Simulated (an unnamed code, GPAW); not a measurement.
# Cutoff, mesh and smearing for Si/Nb(110)

Wanted: a convergence study on the slab Si/Nb(110).

Main program and level: GPAW 26.7.0 and the unnamed code; unnamed-code plane waves; slab in vacuum with a dipole correction, relaxation; PAW set soft_1, in the first sound run; inputs show where later runs differ.

### Step 1. The structure

The cell holds 18 atoms: 16 Nb and 2 Si. Cell: a = 5.716 Å, b = 5.716 Å, c = 27.413 Å, α = 90.0°, β = 90.0°, γ = 70.5°. Vacuum lies along c.

### Step 2. Relaxing the atoms

Forces are removed first; all later runs use this geometry. The lowest 8 atoms are held at bulk positions and keep their forces.

input.yaml reads:

```yaml
crystal:
  lattice:
    - [4.6669047558, -3.3, 0.0]
    - [4.6669047558, 3.3, 0.0]
    - [0.0, 0.0, 27.4128015891]
  atoms:
    - { symbol: Nb, position: [0.0, 0.0, 0.3283137614] }
    - { symbol: Nb, position: [0.25, 0.25, 0.4134364866] }
    - { symbol: Nb, position: [0.0, 0.0, 0.4985592119] }
    - { symbol: Nb, position: [0.25, 0.25, 0.5836819371] }
    - { symbol: Nb, position: [0.0, 0.5, 0.3283137614] }
    - { symbol: Nb, position: [0.25, 0.75, 0.4134364866] }
    - { symbol: Nb, position: [0.0, 0.5, 0.4985592119] }
    - { symbol: Nb, position: [0.25, 0.75, 0.5836819371] }
    - { symbol: Nb, position: [0.5, 0.0, 0.3283137614] }
    - { symbol: Nb, position: [0.75, 0.25, 0.4134364866] }
    - { symbol: Nb, position: [0.5, 0.0, 0.4985592119] }
    - { symbol: Nb, position: [0.75, 0.25, 0.5836819371] }
    - { symbol: Nb, position: [0.5, 0.5, 0.3283137614] }
    - { symbol: Nb, position: [0.75, 0.75, 0.4134364866] }
    - { symbol: Nb, position: [0.5, 0.5, 0.4985592119] }
    - { symbol: Nb, position: [0.75, 0.75, 0.5836819371] }
    - { symbol: Si, position: [0.42, 0.42, 0.6716862386] }
    - { symbol: Si, position: [0.92, 0.92, 0.6716862386] }
kpoints:
  mp_grid: { grid: [6, 6, 1] }
hamiltonian:
  xc: pbe
  pseudopotentials: { kind: paw, paw: { folder: soft_1 } }
scf:
  occupations: { method: fermi_dirac, width: 0.1 }
efield:
  axis: 3
  dipole_correction: true
  ramp_width: 0.05
relax:
  f_tol: 0.02
  max_steps: 60
  constraints: [{ sites: [0, 1, 4, 5, 8, 9, 12, 13] }]
output:
  write_potential: true
  write_density: true
  volumetric_format: npy
```

Launch:

```
$ dft run input.yaml --threads 4 --pin off --max-ram 8192MiB --backend cpu --events-out ev --progress --plain --runs-dir out
```

Numbers of over 12 decimals in the logs are rounded to 6 here.

Output:

```text
Engine: dft, aarch64-unknown-linux-gnu
Pseudopotentials: kind: paw
Pseudopotential: Nb, paw, valence charge 13, recommended cutoff 420 eV (normal), soft_1/Nb.paw
Pseudopotential: Si, paw, valence charge 4, recommended cutoff 420 eV (normal), soft_1/Si.paw
Functional definition: PBE
  parameter kappa = 0.804
  parameter beta = 0.066725
  exchange = pbe_x(kappa = kappa, mu = beta*pi^2/3)
  correlation = pbe_c(beta = beta)
Crystal: 18 atoms, lattice volume = 844.357 Å³
Basis set: ecut = 420 eV, 16523 PW (Γ), exchange–correlation on 80×80×384 points (8 copies of the dense FFT grid, shifted against one another)
Bands: 130, of which v1, the nominal top of the filled ones, is band 108 counted from 1 (107 counted from 0)
Symmetry: 4 space group operations
Space group: Pm (ITA 6), of the structure as read, at distance tolerance 9.5e-5 Å
k-points: 13 of 36 (time reversal used)
Non-local potential: Nb, projectors of the file, l = 0: 3, l = 1: 2, l = 2: 2, l = 3: 1
Non-local potential: Si, projectors of the file, l = 0: 2, l = 1: 2, l = 2: 1
PAW form: soft (Blöchl's): semilocal exchange-correlation on the pseudo side does not see the compensation charge
PAW one-centre angular grid: Nb, 590 points (default); XC on 64 Gauss nodes
PAW one-centre angular grid: Si, 110 points (default); XC on 64 Gauss nodes
Initial density: superposition of atomic densities (neutral atoms: chi_scale 0, normalization atom)
Initial wavefunctions: pseudopotential atomic-orbital guess
Functional: x = pbe(κ = 0.804, μ = 0.219515), c = pbe(β = 0.066725)
SCF iter   1: F=—  HF=-74114.302810 eV  |F-HF|=—  |Δ(HF+E_count)|=         —  Δρ=5.21e-2  dr2=1.98e2  ethr=3.10e-3  p=0.000 e·Å  D=1.88e-8 V/Å  ΔV_dip=-0.00 eV  dr2_dipole=3.40e-1  V_vac-E_F(+/−)=6.65/6.65 eV  ⟨swp⟩=8.9  Hψ=8180  notcnv=0
efield: sawtooth ramp at fractional position 0.9750 (placed from the atoms, in the widest stretch of the axis that holds none; the zero of the levels goes with the place), width 0.0500; the density the first Hamiltonian is built on has a dipole p = 0.000 e·Å; the dipole correction subtracts the counter field D = 1.88e-8 V/Å, which shifts the + side's vacuum level by -0.00 eV against the − side's; the planar-averaged density in the ramp window peaks in size at 7.6e-7 e/Å³
preconditioner: auto → LDOS  [metal: Δε(μ)=0.008 eV  Ē_g=3.780 eV  σ=0.100 eV  W_gap=0.02  n_scr=134 (ndim 8)  ℏωp=12.0 eV  f_vac=0.523  D(μ)=17.20/eV (n_scr^D=96)  β→1.0]
SCF iter   2: F=—  HF=-74103.805524 eV  |F-HF|=—  |Δ(HF+E_count)|=    1.05e1  Δρ=3.24e-2  dr2=8.93e1  ethr=3.10e-3  p=-0.288 e·Å  D=-6.18e-2 V/Å  ΔV_dip=1.69 eV  dr2_dipole=8.89e-1  V_vac-E_F(+/−)=5.41/3.72 eV  ⟨swp⟩=5.8  Hψ=4642  notcnv=0
SCF iter   3: F=—  HF=-74100.198502 eV  |F-HF|=—  |Δ(HF+E_count)|=    3.61e0  Δρ=6.98e-3  dr2=1.98e0  ethr=3.10e-3  p=-0.063 e·Å  D=-1.36e-2 V/Å  ΔV_dip=0.37 eV  dr2_dipole=1.36e-2  V_vac-E_F(+/−)=5.32/4.94 eV  ⟨swp⟩=4.2  Hψ=3772  notcnv=0
SCF iter   4: F=—  HF=-74100.130122 eV  |F-HF|=—  |Δ(HF+E_count)|=   6.84e-2  Δρ=2.18e-3  dr2=9.23e-2  ethr=9.15e-4  p=-0.107 e·Å  D=-2.30e-2 V/Å  ΔV_dip=0.63 eV  dr2_dipole=9.90e-3  V_vac-E_F(+/−)=5.24/4.61 eV  ⟨swp⟩=3.0  Hψ=2451  notcnv=0
SCF iter   5: F=—  HF=-74100.119434 eV  |F-HF|=—  |Δ(HF+E_count)|=   1.07e-2  Δρ=7.02e-4  dr2=2.04e-2  ethr=4.27e-5  p=-0.102 e·Å  D=-2.19e-2 V/Å  ΔV_dip=0.60 eV  dr2_dipole=3.10e-5  V_vac-E_F(+/−)=5.18/4.58 eV  ⟨swp⟩=2.8  Hψ=3376  notcnv=0
SCF iter   6: F=—  HF=-74100.120254 eV  |F-HF|=—  |Δ(HF+E_count)|=   8.21e-4  Δρ=2.28e-4  dr2=1.28e-3  ethr=9.45e-6  p=-0.104 e·Å  D=-2.22e-2 V/Å  ΔV_dip=0.61 eV  dr2_dipole=1.25e-6  V_vac-E_F(+/−)=5.16/4.55 eV  ⟨swp⟩=1.5  Hψ=1882  notcnv=0
SCF iter   7: F=—  HF=-74100.120235 eV  |F-HF|=—  |Δ(HF+E_count)|=   1.89e-5  Δρ=6.17e-5  dr2=7.11e-5  ethr=5.93e-7  p=-0.105 e·Å  D=-2.25e-2 V/Å  ΔV_dip=0.62 eV  dr2_dipole=1.63e-5  V_vac-E_F(+/−)=5.16/4.54 eV  ⟨swp⟩=2.3  Hψ=2584  notcnv=0
SCF iter   8: F=-74100.120256 eV  HF=-74100.120259 eV  |F-HF|=2.92e-6  |Δ(HF+E_count)|=   2.34e-5  Δρ=2.60e-5  dr2=9.55e-6  ethr=4.63e-9  p=-0.106 e·Å  D=-2.27e-2 V/Å  ΔV_dip=0.62 eV  dr2_dipole=3.19e-7  V_vac-E_F(+/−)=5.16/4.54 eV  ⟨swp⟩=13.9  Hψ=17748  notcnv=0
SCF 1 converged in 8 iterations: F = -74100.120256 eV  dr2 = 9.55e-6
  greatest PAW one-centre occupation: 0.998 electrons in one spin orbital (limit 2), on the Nb atom at site 9 (counted from 0), in its partial waves of l = 0
relax step   1: F+E_penalty+E_count = -74100.12025575 eV  Δ(F+E_penalty+E_count) = +0.000e0 eV  max|allowed force component| = 1.503e0 eV/Å  Δτ_max = 0.0000 Å  (8 SCF iters, dr2 threshold 1.00e-5 eV, accepted)
Initial density: handed on by an earlier stage of this run
Initial wavefunctions: those handed on with the density
SCF iter   1: F=—  HF=-74100.980192 eV  |F-HF|=—  |Δ(HF+E_count)|=         —  Δρ=6.57e-3  dr2=7.56e0  ethr=3.10e-3  p=-0.106 e·Å  D=-2.27e-2 V/Å  ΔV_dip=0.62 eV  dr2_dipole=2.51e0  V_vac-E_F(+/−)=5.19/4.57 eV  ⟨swp⟩=4.2  Hψ=3365  notcnv=0
efield: sawtooth ramp at fractional position 0.9750 (handed on by an earlier solve), width 0.0500; the density the first Hamiltonian is built on has a dipole p = -0.106 e·Å; the dipole correction subtracts the counter field D = -2.27e-2 V/Å, which shifts the + side's vacuum level by +0.62 eV against the − side's; the planar-averaged density in the ramp window peaks in size at 2.1e-6 e/Å³
preconditioner: auto → LDOS  [metal: Δε(μ)=0.011 eV  Ē_g=3.309 eV  σ=0.100 eV  W_gap=0.03  n_scr=134 (ndim 8)  ℏωp=12.0 eV  f_vac=0.533  D(μ)=24.05/eV (n_scr^D=150)  β→1.0]
SCF iter   2: F=—  HF=-74100.807152 eV  |F-HF|=—  |Δ(HF+E_count)|=   1.73e-1  Δρ=2.03e-3  dr2=1.98e-1  ethr=3.10e-3  p=-0.104 e·Å  D=-2.23e-2 V/Å  ΔV_dip=0.61 eV  dr2_dipole=5.74e-2  V_vac-E_F(+/−)=5.16/4.54 eV  ⟨swp⟩=1.9  Hψ=2040  notcnv=0
SCF iter   3: F=—  HF=-74100.805475 eV  |F-HF|=—  |Δ(HF+E_count)|=   1.68e-3  Δρ=1.37e-3  dr2=5.66e-2  ethr=9.15e-5  p=-0.108 e·Å  D=-2.31e-2 V/Å  ΔV_dip=0.63 eV  dr2_dipole=4.38e-3  V_vac-E_F(+/−)=5.17/4.53 eV  ⟨swp⟩=2.4  Hψ=3093  notcnv=0
SCF iter   4: F=—  HF=-74100.796380 eV  |F-HF|=—  |Δ(HF+E_count)|=   9.09e-3  Δρ=2.75e-4  dr2=1.45e-3  ethr=2.62e-5  p=-0.104 e·Å  D=-2.22e-2 V/Å  ΔV_dip=0.61 eV  dr2_dipole=4.00e-11  V_vac-E_F(+/−)=5.14/4.53 eV  ⟨swp⟩=2.1  Hψ=2795  notcnv=0
SCF iter   5: F=—  HF=-74100.796144 eV  |F-HF|=—  |Δ(HF+E_count)|=   2.36e-4  Δρ=8.38e-5  dr2=1.31e-4  ethr=6.73e-7  p=-0.102 e·Å  D=-2.19e-2 V/Å  ΔV_dip=0.60 eV  dr2_dipole=7.02e-8  V_vac-E_F(+/−)=5.13/4.53 eV  ⟨swp⟩=3.0  Hψ=3466  notcnv=0
[...]
SCF iter   6: F=-74101.115013 eV  HF=-74101.115019 eV  |F-HF|=5.25e-6  |Δ(HF+E_count)|=   1.74e-5  Δρ=2.55e-5  dr2=1.25e-5  ethr=2.12e-9  p=-0.061 e·Å  D=-1.30e-2 V/Å  ΔV_dip=0.36 eV  dr2_dipole=1.61e-7  V_vac-E_F(+/−)=4.88/4.52 eV  ⟨swp⟩=11.0  Hψ=16574  notcnv=0
SCF 3 converged in 6 iterations: F = -74101.115013 eV  dr2 = 1.25e-5
relax step   3: F+E_penalty+E_count = -74101.11501349 eV  Δ(F+E_penalty+E_count) = -3.189e-1 eV  max|allowed force component| = 3.722e-1 eV/Å  Δτ_max = 0.1948 Å  (6 SCF iters, dr2 threshold 5.49e-5 eV, accepted)
[...]
relax step   4: F+E_penalty+E_count = -74101.33732592 eV  Δ(F+E_penalty+E_count) = -2.223e-1 eV  max|allowed force component| = 2.919e-1 eV/Å  Δτ_max = 0.1951 Å  (6 SCF iters, dr2 threshold 2.18e-5 eV, accepted)
[...]
relax step   5: F+E_penalty+E_count = -74101.46615547 eV  Δ(F+E_penalty+E_count) = -1.288e-1 eV  max|allowed force component| = 1.171e-1 eV/Å  Δτ_max = 0.1950 Å  (6 SCF iters, dr2 threshold 1.34e-5 eV, accepted)
[...]
relax step   6: F+E_penalty+E_count = -74101.50169269 eV  Δ(F+E_penalty+E_count) = -3.554e-2 eV  max|allowed force component| = 1.057e-1 eV/Å  Δτ_max = 0.2000 Å  (7 SCF iters, dr2 threshold 2.20e-6 eV, accepted)
[...]
relax step   7: F+E_penalty+E_count = -74101.50586149 eV  Δ(F+E_penalty+E_count) = -4.169e-3 eV  max|allowed force component| = 4.721e-2 eV/Å  Δτ_max = 0.0431 Å  (6 SCF iters, dr2 threshold 1.80e-6 eV, accepted)
[...]
relax step   8: F+E_penalty+E_count = -74101.50643048 eV  Δ(F+E_penalty+E_count) = -5.690e-4 eV  max|allowed force component| = 6.669e-3 eV/Å  Δτ_max = 0.0120 Å  (6 SCF iters, dr2 threshold 4.44e-7 eV, accepted)
iter 1 solved again at ethr=1.08e-11 eV; its pass at ethr=3.10e-3 eV (dr2=2.33e-8 eV) is discarded
SCF iter   1: F=—  HF=-74101.506388 eV  |F-HF|=—  |Δ(HF+E_count)|=         —  Δρ=1.44e-6  dr2=2.35e-8  ethr=1.08e-11  p=-0.026 e·Å  D=-5.64e-3 V/Å  ΔV_dip=0.15 eV  dr2_dipole=1.16e-9  V_vac-E_F(+/−)=4.69/4.53 eV  ⟨swp⟩=1.1  Hψ=4005  notcnv=0
efield: sawtooth ramp at fractional position 0.9750 (handed on by an earlier solve), width 0.0500; the density the first Hamiltonian is built on has a dipole p = -0.026 e·Å; the dipole correction subtracts the counter field D = -5.64e-3 V/Å, which shifts the + side's vacuum level by +0.15 eV against the − side's; the planar-averaged density in the ramp window peaks in size at 2.1e-6 e/Å³
preconditioner: auto → LDOS  [metal: Δε(μ)=0.011 eV  Ē_g=3.367 eV  σ=0.100 eV  W_gap=0.03  n_scr=134 (ndim 8)  ℏωp=12.0 eV  f_vac=0.546  D(μ)=22.81/eV (n_scr^D=134)  β→1.0]
SCF iter   2: F=-74101.506430 eV  HF=-74101.506430 eV  |F-HF|=3.78e-10  |Δ(HF+E_count)|=   4.27e-5  Δρ=1.02e-6  dr2=1.52e-8  ethr=1.08e-11  p=-0.026 e·Å  D=-5.64e-3 V/Å  ΔV_dip=0.15 eV  dr2_dipole=7.96e-10  V_vac-E_F(+/−)=4.69/4.53 eV  ⟨swp⟩=10.5  Hψ=12224  notcnv=0
SCF 9 converged in 2 iterations: F = -74101.506430 eV  dr2 = 1.52e-8
relax step   9: F+E_penalty+E_count = -74101.50643048 eV  Δ(F+E_penalty+E_count) = +5.675e-10 eV  max|allowed force component| = 6.675e-3 eV/Å  Δτ_max = 0.0000 Å  (2 SCF iters, accepted)
NSCF: frozen V_eff on 13 k-points
the band table was solved once a step of the walk had ended and its energy, with any forces and stress, was formed, with the checks that follow a solve (7525 applications of the Hamiltonian). They found nothing against the state; the energy, forces and stress were not computed again (output.eigenvalues in the input reference)
SCF converged after 2 iterations
Free energy (F): -74101.506430 eV
Harris-Foulkes:  -74101.506430 eV  (|F-HF|=3.78e-10)
Internal energy: -74100.750103 eV  (E = F + TS)
E sigma→0 (E₀):  -74101.128267 eV
Entropy (-TS):   -0.756327 eV (-42.018 meV/atom)
Fermi energy:    3.656919 eV
Dipole field:    D = -0.005623 V/Å  (p = -0.026236 e·Å, saw-weighted, corrected)
Work function:   Φ+ = 4.6874 eV   Φ− = 4.5333 eV
Levels:          The Fermi level and band energies are counted from a zero that moves with the ramp; work functions are not
--- Per-component energies (eV) ---
  E_band       = -4041.930166
  E_kinetic    = 6033.794427
  E_local      = -272919.900827  (includes V_loc(G=0)·N_el)
  E_nonlocal   = 1570.402005
  E_hartree    = 133226.757149
  E_xc         = -2753.680071
  E_vxc        = -3290.967671  (∫ρ·V_xc dr)
  E_paw        = -50338.101494  (= ΣΔE_a)
  E_vpaw       = -1887.545043  (= ΣTr[D̂ρ^β])
  E_aug_tail   = 0.000774  (compensation charges beyond the density's cutoff)
  E_efield     = 0.000074  (sawtooth field / dipole correction)
  E_vefield    = -1.209250  (∫n·V_field dr)
  E_ewald      = 111079.977860
  E_smearing   = -0.756327  (= −TS)
  E_closure    = 0.000000  (closes the sum)
  Σ components = -74101.506430   (vs F -74101.506430, Δ=0.00e0)
--- Forces (eV/Å), atoms counted from 1 ---
  atom   1  Nb     0.00007076    -0.00000000     0.29267330
  atom   2  Nb    -0.00208119     0.00000000    -0.40306351
  atom   3  Nb     0.00016547     0.00000000     0.00016398
  atom   4  Nb     0.00051413    -0.00000000     0.00378490
  atom   5  Nb     0.00020118    -0.00000000     0.38407421
  atom   6  Nb    -0.00128874     0.00000000    -0.27344713
  atom   7  Nb     0.00016671    -0.00000000    -0.00147776
  atom   8  Nb     0.00077963    -0.00000000     0.00395596
  atom   9  Nb     0.00020118    -0.00000000     0.38407421
  atom  10  Nb    -0.00128874     0.00000000    -0.27344713
  atom  11  Nb     0.00016671    -0.00000000    -0.00147776
  atom  12  Nb     0.00077963    -0.00000000     0.00395596
  atom  13  Nb     0.00007076    -0.00000000     0.29267330
  atom  14  Nb    -0.00208119     0.00000000    -0.40306351
  atom  15  Nb     0.00016547     0.00000000     0.00016398
  atom  16  Nb     0.00051413    -0.00000000     0.00378490
  atom  17  Si     0.00144528    -0.00000000    -0.00667451
  atom  18  Si     0.00144528    -0.00000000    -0.00667451
  max |Σ_I F_I| component: 5.35e-5 eV/Å
--- Band table (eV; the first three rows and the last of 13) ---
  k-point 0: bands = [... 104 lower, 3.7587, 3.7872, 3.9854, 4.2388, 4.2405, 4.3277, 4.3588, 4.5083, ... 18 higher]
  k-point 1: bands = [... 104 lower, 3.6544, 3.8092, 3.8860, 3.9525, 4.0931, 4.1592, 4.2219, 4.2801, ... 18 higher]
  k-point 2: bands = [... 104 lower, 3.3991, 3.4308, 3.5677, 3.5968, 3.6929, 3.7648, 3.7920, 3.9012, ... 18 higher]
  k-point 12: bands = [... 104 lower, 3.3012, 3.5464, 3.7629, 3.7888, 3.8028, 3.8131, 3.8208, 3.9232, ... 18 higher]
--- Relaxed structure (9 steps of the walk, 9 accepted, 0 SCFs on fresh bases) ---
  F+E_penalty+E_count = -74101.50643048 eV   max|allowed force component| = 6.675e-3 eV/Å
  atoms:
    - { symbol: Nb, position: [0.0, 0.0, 0.3283137614] }
    - { symbol: Nb, position: [0.25, 0.25, 0.4134364866] }
    - { symbol: Nb, position: [-9.985457270686203e-5, -9.9854572706862e-5, 0.499199] }
    - { symbol: Nb, position: [0.249733, 0.249733, 0.588426] }
    - { symbol: Nb, position: [-5.551115123125783e-17, 0.5, 0.3283137614] }
    - { symbol: Nb, position: [0.25, 0.75, 0.4134364866] }
    - { symbol: Nb, position: [-0.000124078, 0.499876, 0.499565] }
    - { symbol: Nb, position: [0.249791, 0.749791, 0.581255] }
    - { symbol: Nb, position: [0.5, -5.551115123125783e-17, 0.3283137614] }
    - { symbol: Nb, position: [0.75, 0.25, 0.4134364866] }
    - { symbol: Nb, position: [0.499876, -0.000124078, 0.499565] }
    - { symbol: Nb, position: [0.749791, 0.249791, 0.581255] }
    - { symbol: Nb, position: [0.5, 0.5, 0.3283137614] }
    - { symbol: Nb, position: [0.75, 0.75, 0.4134364866] }
    - { symbol: Nb, position: [0.499900, 0.499900, 0.499199] }
    - { symbol: Nb, position: [0.749733, 0.749733, 0.588426] }
    - { symbol: Si, position: [0.499580, 0.499580, 0.650352] }
    - { symbol: Si, position: [0.999580, 0.999580, 0.650352] }
```

Wall time 5.8 min (4 threads of Arm Neoverse V1, shared host); peak memory 2.6 GiB; 22 min of CPU time.

Relaxation path:

```tsv
step	energy less that of the first step (eV)	largest force component (eV/Å)
1	0.0000	1.5027
2	-0.6759	0.9374
3	-0.9948	0.3722
4	-1.2171	0.2919
5	-1.3459	0.1171
6	-1.3814	0.1057
7	-1.3856	0.0472
8	-1.3862	0.0067
9	-1.3862	0.0067
```

Forces are held to the 4 operations that the run works with; a distortion that breaks them can't arise in this run.

The atoms that moved most (Å):

```tsv
atom	dx	dy	dz	length
Si18	0.743	0.000	-0.585	0.945
Si17	0.743	0.000	-0.585	0.945
Nb16	-0.002	0.000	0.130	0.130
Nb4	-0.002	0.000	0.130	0.130
Nb12	-0.002	0.000	-0.067	0.067
Nb8	-0.002	0.000	-0.067	0.067
Nb7	-0.001	0.000	0.028	0.028
Nb11	-0.001	0.000	0.028	0.028
```

The relaxed structure:

```
Nb Si
1.0
     4.66690   -3.30000    0.00000
     4.66690    3.30000    0.00000
     0.00000    0.00000   27.41280
Nb Si
16 2
Direct
  0.00000 0.00000 0.32831
  0.25000 0.25000 0.41344
  0.99990 0.99990 0.49920
  0.24973 0.24973 0.58843
  0.00000 0.50000 0.32831
  0.25000 0.75000 0.41344
  0.99988 0.49988 0.49957
  0.24979 0.74979 0.58126
  0.50000 0.00000 0.32831
  0.75000 0.25000 0.41344
  0.49988 0.99988 0.49957
  0.74979 0.24979 0.58126
  0.50000 0.50000 0.32831
  0.75000 0.75000 0.41344
  0.49990 0.49990 0.49920
  0.74973 0.74973 0.58843
  0.49958 0.49958 0.65035
  0.99958 0.99958 0.65035
```

This step gave:

```yaml
free_energy: -74101.5064 eV
smearing_term_ts: 0.7563 eV
symmetry_operations: 4
upper_work_function: 4.687 eV
lower_work_function: 4.533 eV
dipole_along_the_normal: -0.02624 e·Å
dipole_field: -0.005623 V/Å
vacuum_level_above: 8.344 eV
vacuum_level_below: 8.190 eV
```

The electrostatic potential energy of an electron (with the applied field's), less the Fermi level, planar mean oscillates, so the rows of the table below give means over windows of 1 Å about each position, cut where the curve ends. Its maxima inside the range that stand out by 2 % of the span (Å: eV): 10.1: -1.12, 12.6: -1.06, 14.8: -1.20. Its minima: 9.0: -20.2, 11.3: -19.9, 13.7: -20.0, 16.0: -19.7.

Electrostatic potential energy of an electron (with the applied field's), less the Fermi level, planar mean against z; means over each step:

```tsv
z (Å)	electrostatic potential energy of an electron (with the applied field's), less the Fermi level, planar mean (eV)
0	4.58
1	4.54
2	4.53
3	4.53
4	4.53
5	4.52
6	4.44
7	3.67
8	-3.11
9	-17.4
10	-4.39
11	-14.6
12	-8.91
13	-8.48
14	-14.9
15	-4.24
16	-17.0
17	-5.80
18	-2.31
19	3.14
20	4.58
21	4.68
22	4.69
23	4.69
24	4.69
25	4.69
26	4.69
27	4.67
```

The valence density, planar mean oscillates, so the rows of the table below give means over windows of 2.28 Å about each position, cut where the curve ends. Its maxima inside the range that stand out by 2 % of the span (Å: e/Å³): 9.0: 1.29, 11.3: 1.28, 13.7: 1.29, 16.0: 1.28. Its minima: 10.1: 0.262, 12.6: 0.254, 14.8: 0.261.

Table of valence density, planar mean by z; means over each step:

```tsv
z (Å)	valence density, planar mean (e/Å³)
3.42	1.4e-5
5.70	0.00266
7.98	0.434
10.26	0.712
12.54	0.698
14.82	0.706
17.10	0.488
19.38	0.0356
21.66	1.3e-4
23.94	0
```

The relaxation lowered the energy of the cell by 1.39 eV.

[end of part 1 of 3]

[Logs are printed without paths, hosts, clocks, repeated set-up lines and the standing remarks that a program may print on its own settings, such as how far it seeks lower states.]

[Hosts, paths, dates, database ids (printed as entryN), source tags and the programs' standing remarks are cut or masked in the printed files.]
